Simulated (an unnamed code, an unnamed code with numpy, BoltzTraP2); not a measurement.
## Strain and the band edges of Lu2PN (invented, CuAu-ordered zincblende type)

Wanted: volume and shear deformation potentials of Lu2PN (invented, CuAu-ordered zincblende type), with elastic constants from the same runs. The cell was relaxed beforehand at this level; its volume lies 31.1 % under that of the starting entry.

Method: DFT PBE, scalar-relativistic, plane waves, PAW, in the unnamed code.

Report form: the programs' logs are mostly left out.

## Step 1: The structure

The structure is tetragonal, space group P-4m2 (No. 115). Conventional cell: a = 3.989 Å, b = 3.989 Å, c = 5.549 Å, α = 90.00°, β = 90.00°, γ = 90.00°. Nearest to N lie 4 Lu at 2.27 Å. Nearest to P lie 4 Lu at 2.61 Å. Nearest to Lu lie 2 N at 2.27 Å and 2 P at 2.61 Å. Farther neighbours and most contacts between anions are not listed.

As a file:

```cif
data_structure
_symmetry_space_group_name_H-M 'P-4m2'
_symmetry_Int_Tables_number 115
_cell_length_a 3.9885
_cell_length_b 3.9885
_cell_length_c 5.5493
_cell_angle_alpha 90.000
_cell_angle_beta 90.000
_cell_angle_gamma 90.000
_cell_volume 88.28
loop_
_atom_site_label
_atom_site_type_symbol
_atom_site_symmetry_multiplicity
_atom_site_Wyckoff_symbol
_atom_site_fract_x
_atom_site_fract_y
_atom_site_fract_z
_atom_site_occupancy
N1 N 1 a 0.00000 0.00000 0.00000 1
P1 P 1 c 0.50000 0.50000 0.50000 1
Lu1 Lu 2 g 0.00000 0.50000 0.19528 1
```

## Step 2: Tight relaxation

The runs that follow take small differences, which need a base closer to rest than an ordinary relaxation gives.

input.yaml

```yaml
crystal:
  lattice:
    - [3.988516719, 0.0, 0.0]
    - [0.0, 3.988516719, 0.0]
    - [0.0, 0.0, 5.5492721421]
  atoms:
    - { symbol: "N", position: [0.0, 0.0, 0.0] }
    - { symbol: P, position: [0.5, 0.5, 0.5] }
    - { symbol: Lu, position: [0.0, 0.5, 0.1952788723] }
    - { symbol: Lu, position: [0.5, 0.0, 0.8047211277] }
kpoints:
  mp_grid: { grid: [10, 10, 6] }
hamiltonian:
  xc: pbe
scf:
  occupations: { method: fixed }
output:
  forces: true
  stress: true
  eigenvalues: true
relax:
  adjacent_minimum: "off"
  f_tol: 0.001
  max_steps: 60
  cell: { stress_tol: 0.01 }
```

Started as:

```
$ dft run input.yaml --threads 2 --pin off --max-ram 5120MiB --backend cpu --events-out ev --progress --plain --runs-dir out
```

Run time: 1.8 min. Hardware: 2 threads of Arm Neoverse V2, shared host; peak memory 0.48 GiB.

Relaxation path:

| step | energy less that of the first step (eV) | largest force component (eV/Å) | pressure (GPa) | volume (Å³) |
| --- | --- | --- | --- | --- |
| 1 | 0.0000 | 0.0005 | 0.00 | 88.28 |
| 2 | 0.0000 | 0.0006 | 0.00 | 88.27 |
| 3 | 0.0000 | 0.0014 | 0.00 | 88.27 |
| 4 | 0.0000 | 0.0014 | 0.00 | 88.27 |
| 5 | 0.0000 | 0.0001 | 0.00 | 88.27 |
| 6* | 0.0000 | 0.0001 | 0.00 | 88.27 |

Relaxation steps marked * repeat the geometry before them on a plane-wave basis chosen anew for their cell, so energy and pressure can jump there.

Forces are held to the 8 operations that the run works with; a distortion that breaks them can't arise in this run.

| conventional cell, symmetrised | before | after | change |
| --- | --- | --- | --- |
| a (Å) | 3.989 | 3.991 | +0.1 % |
| b (Å) | 3.989 | 3.991 | +0.1 % |
| c (Å) | 5.549 | 5.542 | -0.1 % |
| volume (Å³/atom) | 22.07 | 22.07 | -0.0 % |

The relaxed structure:

```xyz
4
Lattice="3.9911 0.0000 0.0000 0.0000 3.9911 0.0000 0.0000 0.0000 5.5415" Properties=species:S:1:pos:R:3 pbc="T T T"
N     0.0000    0.0000    0.0000
P     1.9955    1.9955    2.7708
Lu    0.0000    1.9955    1.0813
Lu    1.9955    0.0000    4.4603
```

Numbers from this step:

```yaml
free_energy: -30609.2643 eV
pressure: -7.05e-4 GPa
energy_per_atom: -7652.3161 eV
volume_per_atom: 22.07 Å³
vbm_k: 0, -0.5, 0
cbm_k: 0, 0, 0
gap_on_the_ground_state_mesh: 0.3682 eV
direct_gap_on_the_ground_state_mesh: 0.4045 eV
```

## Step 3: Curvature at the band edges

The curvature is taken from levels at small steps around each extremum, in 13 directions and at two step lengths.

input.yaml

```yaml
crystal:
  lattice:
    - [3.9910995281, 0.0, 0.0]
    - [0.0, 3.9910995281, 0.0]
    - [0.0, 0.0, 5.5415306974]
  atoms:
    - { symbol: "N", position: [0.0, 0.0, 0.0] }
    - { symbol: P, position: [0.5, 0.5, 0.5] }
    - { symbol: Lu, position: [0.0, 0.5, 0.1951219788] }
    - { symbol: Lu, position: [0.5, 0.0, 0.8048780212] }
kpoints:
  mp_grid: { grid: [10, 10, 6] }
hamiltonian:
  xc: pbe
scf:
  occupations: { method: gaussian, width: 0.01 }
  n_extra_bands: 10
output:
  eigenvalues: true
  eigenstates:
    kpoints:
      - [0.0, 0.0, 0.0]
      - [0.005081626, 0.0, 0.0]
      - [0.0, 0.005081626, 0.0]
      - [0.0, 0.0, 0.007055696]
      - [0.003593252, 0.003593252, 0.0]
      - [0.003593252, -0.003593252, 0.0]
      - [0.003593252, 0.0, 0.004989131]
      - [0.003593252, 0.0, -0.004989131]
      [... 151 more points cut here ...]
checkpoint:
  read: start.run
  write: ck
  compress: false
  write_wavefunctions: false
  write_every: 100000
```

Elapsed: 41 s, on 2 threads; peak memory 0.52 GiB; 81 s of CPU time.

Numbers from this step:

```
gap                             : 0.3682 eV
least direct gap at the extrema : 0.4045 eV
```

Principal masses from central differences at 0.008 and 0.03 1/Å; none where several bands meet, where no mass tensor could be fitted or where the gap at the point is too small for a parabola. Band extrema:

| band | point | k1 | k2 | k3 | valleys in the zone | degeneracy | E - E_VBM (eV) | direct gap there (eV) | m1 (m_e) | m2 (m_e) | m3 (m_e) | DOS mass of one valley (m_e) | conductivity mass (m_e) | non-parabolicity (1/eV) |
| --- | --- | --- | --- | --- | --- | --- | --- | --- | --- | --- | --- | --- | --- | --- |
| conduction | Γ | 0 | 0 | 0 | 1 | 1 | 0.3682 | 0.4045 | 0.213 | 0.73 | 0.73 | 0.485 | 0.404 | - |
| valence | X | 0 | -0.5 | 0 | 2 | 1 | 0 | 2.285 | 1.05 | 1.05 | 7.8 | 2.05 | 1.48 | - |
| valence | Γ | 0 | 0 | 0 | 1 | 2 | -0.0363 | 0.4045 | - | - | - | - | - | - |

The refined gap is 0.368 eV, within a few meV of the value on the ground-state mesh. Spin–orbit coupling is left out, and with these heavy atoms it can move the edges and change the masses.

## Step 4: Strained cell: uniform, +0.5 %

Uniform scaling of the cell gives the volume potentials and the stiffness against it.

The cell differs from the one that the last finished run ended in (a 3.991 → 4.011 Å, b 3.991 → 4.011 Å, c 5.542 → 5.569 Å).

input.yaml

```yaml
crystal:
  lattice:
    - [4.0110550257, 0.0, 0.0]
    - [0.0, 4.0110550257, 0.0]
    - [0.0, 0.0, 5.5692383508]
  atoms:
    - { symbol: "N", position: [0.0, 0.0, 0.0] }
    - { symbol: P, position: [0.5, 0.5, 0.5] }
    - { symbol: Lu, position: [0.0, 0.5, 0.1951219788] }
    - { symbol: Lu, position: [0.5, 0.0, 0.8048780212] }
kpoints:
  mp_grid: { grid: [8, 8, 6] }
hamiltonian:
  xc: pbe
scf:
  occupations: { method: gaussian, width: 0.01 }
  n_extra_bands: 7
output:
  forces: true
  stress: true
  eigenvalues: true
  eigenstates: { kpoints: [[0.0, 0.0, 0.0], [0.0, 0.5, 0.0], [0.5, 0.0, 0.0]] }
  write_potential: true
  volumetric_format: npy
relax:
  adjacent_minimum: "off"
  f_tol: 0.002
  max_steps: 30
```

Wall time 47 s (2 threads); peak memory 0.44 GiB.

No atom moved by 0.005 Å in the relaxation.

From the run's Fermi level; bands 1 to 30 are filled. Levels at the listed points:

| k1 | k2 | k3 | band 28 (eV) | band 29 (eV) | band 30 (eV) | band 31 (eV) | band 32 (eV) | band 33 (eV) |
| --- | --- | --- | --- | --- | --- | --- | --- | --- |
| 0 | 0 | 0 | -1.538 | -0.2242 | -0.2242 | 0.1827 | 2.831 | 3.458 |
| 0 | 0.5 | 0 | -1.763 | -1.486 | -0.1829 | 2.084 | 2.652 | 3.707 |
| 0.5 | 0 | 0 | -1.763 | -1.486 | -0.1829 | 2.084 | 2.652 | 3.707 |

The pressure is -1.24 GPa.

## Step 5: Strained cell: uniform, -0.5 %

The opposite sign, so that central differences cancel the even orders.

The cell differs from the one that the last finished run ended in (a 4.011 → 3.971 Å, b 4.011 → 3.971 Å, c 5.569 → 5.514 Å).

Changes to input.yaml since step 4:

```diff
@@ -2,5 +2,5 @@
   lattice:
-    - [4.0110550257, 0.0, 0.0]
-    - [0.0, 4.0110550257, 0.0]
-    - [0.0, 0.0, 5.5692383508]
+    - [3.9711440305, 0.0, 0.0]
+    - [0.0, 3.9711440305, 0.0]
+    - [0.0, 0.0, 5.5138230439]
   atoms:
```

It took 51 s on 2 threads; peak memory 0.45 GiB; 1.7 min of CPU time.

Hardly anything moved in the relaxation; the energy changed by under 0.2 meV an atom.

From the run's Fermi level; bands 1 to 30 are filled. Levels at the listed points:

| k1 | k2 | k3 | band 28 (eV) | band 29 (eV) | band 30 (eV) | band 31 (eV) | band 32 (eV) | band 33 (eV) |
| --- | --- | --- | --- | --- | --- | --- | --- | --- |
| 0 | 0 | 0 | -1.595 | -0.2161 | -0.2161 | 0.1851 | 2.917 | 3.522 |
| 0 | 0.5 | 0 | -1.806 | -1.525 | -0.1853 | 2.119 | 2.654 | 3.747 |
| 0.5 | 0 | 0 | -1.806 | -1.525 | -0.1853 | 2.119 | 2.654 | 3.747 |

The pressure is 1.31 GPa.

## Step 6: Strained cell: along x, +0.5 %

A stretch along x gives the potentials and stresses for that axis.

The cell differs from the one that the last finished run ended in (a 3.971 → 4.011 Å, b 3.971 → 3.991 Å, c 5.514 → 5.542 Å).

Changes to input.yaml since step 5:

```diff
@@ -2,5 +2,5 @@
   lattice:
-    - [3.9711440305, 0.0, 0.0]
-    - [0.0, 3.9711440305, 0.0]
-    - [0.0, 0.0, 5.5138230439]
+    - [4.0110550257, 0.0, 0.0]
+    - [0.0, 3.9910995281, 0.0]
+    - [0.0, 0.0, 5.5415306974]
   atoms:
```

It took 1.7 min on 2 threads; peak memory 0.52 GiB.

No atom moved by 0.005 Å in the relaxation.

From the run's Fermi level; bands 1 to 30 are filled. Levels at the listed points:

| k1 | k2 | k3 | band 28 (eV) | band 29 (eV) | band 30 (eV) | band 31 (eV) | band 32 (eV) | band 33 (eV) |
| --- | --- | --- | --- | --- | --- | --- | --- | --- |
| 0 | 0 | 0 | -1.558 | -0.2526 | -0.217 | 0.183 | 2.85 | 3.474 |
| 0 | 0.5 | 0 | -1.784 | -1.488 | -0.2101 | 2.106 | 2.624 | 3.727 |
| 0.5 | 0 | 0 | -1.782 | -1.505 | -0.183 | 2.065 | 2.658 | 3.696 |

## Step 7: Strained cell: along x, -0.5 %

The same strain reversed: the difference of the two runs gives the linear term.

The cell differs from the one that the last finished run ended in (a 4.011 → 3.971 Å).

Changes to input.yaml since step 6:

```diff
@@ -2,3 +2,3 @@
   lattice:
-    - [4.0110550257, 0.0, 0.0]
+    - [3.9711440305, 0.0, 0.0]
     - [0.0, 3.9910995281, 0.0]
```

It took 1.7 min on 2 threads; peak memory 0.53 GiB.

No atom moved by 0.005 Å in the relaxation.

From the run's Fermi level; bands 1 to 30 are filled. Levels at the listed points:

| k1 | k2 | k3 | band 28 (eV) | band 29 (eV) | band 30 (eV) | band 31 (eV) | band 32 (eV) | band 33 (eV) |
| --- | --- | --- | --- | --- | --- | --- | --- | --- |
| 0 | 0 | 0 | -1.588 | -0.2376 | -0.2014 | 0.1712 | 2.883 | 3.492 |
| 0 | 0.5 | 0 | -1.799 | -1.536 | -0.1712 | 2.083 | 2.669 | 3.712 |
| 0.5 | 0 | 0 | -1.801 | -1.52 | -0.199 | 2.125 | 2.635 | 3.745 |

## Step 8: Strained cell: along z, +0.5 %

A stretch along z gives the potentials and stresses for that axis.

The cell differs from the one that the last finished run ended in (a 3.971 → 3.991 Å, c 5.542 → 5.569 Å).

Changes to input.yaml since step 7:

```diff
@@ -2,5 +2,5 @@
   lattice:
-    - [3.9711440305, 0.0, 0.0]
+    - [3.9910995281, 0.0, 0.0]
     - [0.0, 3.9910995281, 0.0]
-    - [0.0, 0.0, 5.5415306974]
+    - [0.0, 0.0, 5.5692383508]
   atoms:
```

Elapsed: 57 s, on 2 threads; peak memory 0.45 GiB.

From the run's Fermi level; bands 1 to 30 are filled. Levels at the listed points:

| k1 | k2 | k3 | band 28 (eV) | band 29 (eV) | band 30 (eV) | band 31 (eV) | band 32 (eV) | band 33 (eV) |
| --- | --- | --- | --- | --- | --- | --- | --- | --- |
| 0 | 0 | 0 | -1.568 | -0.2091 | -0.2091 | 0.1711 | 2.863 | 3.476 |
| 0 | 0.5 | 0 | -1.78 | -1.518 | -0.1713 | 2.102 | 2.664 | 3.724 |
| 0.5 | 0 | 0 | -1.78 | -1.518 | -0.1713 | 2.102 | 2.664 | 3.724 |

## Step 9: Strained cell: along z, -0.5 %

The cell differs from the one that the last finished run ended in (c 5.569 → 5.514 Å).

Changes to input.yaml since step 8:

```diff
@@ -4,3 +4,3 @@
     - [0.0, 3.9910995281, 0.0]
-    - [0.0, 0.0, 5.5692383508]
+    - [0.0, 0.0, 5.5138230439]
   atoms:
```

It took 55 s on 2 threads; peak memory 0.45 GiB; 1.8 min of CPU time.

From the run's Fermi level; bands 1 to 30 are filled. Levels at the listed points:

| k1 | k2 | k3 | band 28 (eV) | band 29 (eV) | band 30 (eV) | band 31 (eV) | band 32 (eV) | band 33 (eV) |
| --- | --- | --- | --- | --- | --- | --- | --- | --- |
| 0 | 0 | 0 | -1.565 | -0.232 | -0.232 | 0.197 | 2.883 | 3.503 |
| 0 | 0.5 | 0 | -1.79 | -1.494 | -0.1972 | 2.1 | 2.642 | 3.729 |
| 0.5 | 0 | 0 | -1.79 | -1.494 | -0.1972 | 2.1 | 2.642 | 3.729 |

## Step 10: Deformation potentials

Levels of different cells share no zero. Differences between bands need none; single edges are taken against the potential at the nuclei and a deep semicore band.

This step: DFT PBE, scalar-relativistic, plane waves, PAW (unnamed code with numpy post-processing).

This step gave:

- modulus for uniform scaling (Voigt): 85 GPa
- conduction volume potential: 3.16 eV, from the deepest semicore band
- valence volume potential: 3.321 eV, from the deepest semicore band
- longitudinal constants: 122.4, 122.4, 86 GPa, along x, y and z of the run's Cartesian frame, ions relaxed
- effective acoustic potentials: 3.09, 4.96 eV, electrons and holes, as the scattering model takes them: the volume part, with a shear part where a uniaxial potential or b and d were obtained; below cubic symmetry the r.m.s. over the strain directions that were run, each counted once
- bulk modulus: 83.4 GPa
- volume deformation potential of the gap: -0.162 eV, dE_gap/dlnV
- pressure coefficient of the gap: 28.3 meV/GPa

Central differences at +-0.005; hydro per unit volume strain; mean over a degenerate set; potential at the nuclei: smooth potential under a Gaussian of 0.2 Å, mean over atoms; neither reference gives absolute potentials. Deformation, by row:

| strain | band | point | kx (Å⁻¹) | ky (Å⁻¹) | kz (Å⁻¹) | dE/d(strain), from the electrostatic potential at the nuclei (eV) | the same from the deepest semicore band (eV) | lowest branch less the mean (eV) | highest branch less the mean (eV) |
| --- | --- | --- | --- | --- | --- | --- | --- | --- | --- |
| hydro | conduction | Γ | 0 | 0 | 0 | 1.89 | 3.16 | - | - |
| hydro | valence | X | 0 | -0.787 | 0 | 2.051 | 3.321 | - | - |
| xx | conduction | Γ | 0 | 0 | 0 | 2.935 | 4.255 | - | - |
| xx | valence | X | 0 | -0.787 | 0 | -2.146 | -0.826 | - | - |
| xx | valence | X | -0.787 | 0 | 0 | 3.341 | 4.661 | - | - |
| zz | conduction | Γ | 0 | 0 | 0 | -0.214 | 0.991 | - | - |
| zz | valence | X | 0 | -0.787 | 0 | 4.964 | 6.17 | - | - |

One per cent more volume, by uniform scaling, moves the gap of 0.37 eV by -2 meV.

## Step 11: Results

```
modulus for uniform scaling (Voigt)     : 85 GPa
conduction volume potential             : 3.16 eV, from the deepest semicore band
valence volume potential                : 3.321 eV, from the deepest semicore band
longitudinal constants                  : 122.4, 122.4, 86 GPa, along x, y and z of the run's Cartesian frame, ions relaxed
effective acoustic potentials           : 3.09, 4.96 eV, electrons and holes, as the scattering model takes them: the volume part, with a shear part where a uniaxial potential or b and d were obtained; below cubic symmetry the r.m.s. over the strain directions that were run, each counted once
bulk modulus                            : 83.4 GPa
volume deformation potential of the gap : -0.162 eV, dE_gap/dlnV
pressure coefficient of the gap         : 28.3 meV/GPa
```

What this shows: The gap changes by -0.16 eV per unit of uniform volume strain, and by 28 meV per GPa of hydrostatic pressure. The gap hardly moves with uniform scaling of the cell. Pressure strains the axes unevenly, so the pressure coefficient follows from the strain along each axis and is not the volume potential over the bulk modulus. Differences between bands need no reference. Shifts of a single edge depend on the reference, and neither one used here is absolute. Spin–orbit coupling is left out, which can shift and split bands of the heavier elements. The structure was built on a prototype and is not known to exist; its stability against other structures was not tested. Heavy hole masses rest on level differences of a few meV, which the changing plane-wave count disturbs at this cutoff; they can be off by a quarter. Below cubic symmetry pressure strains the axes unequally, so the pressure coefficient is built from the potentials along the axes and differs from −a/B.

[Launcher and loader lines and one remark on files are left out of these logs.]

[Logs are printed without paths, hosts, clocks, repeated set-up lines and the standing remarks that a program may print on its own settings, such as how far it seeks lower states.]

[Hosts, paths, dates, database ids (printed as entryN), source tags and the programs' standing remarks are cut or masked in the printed files.]
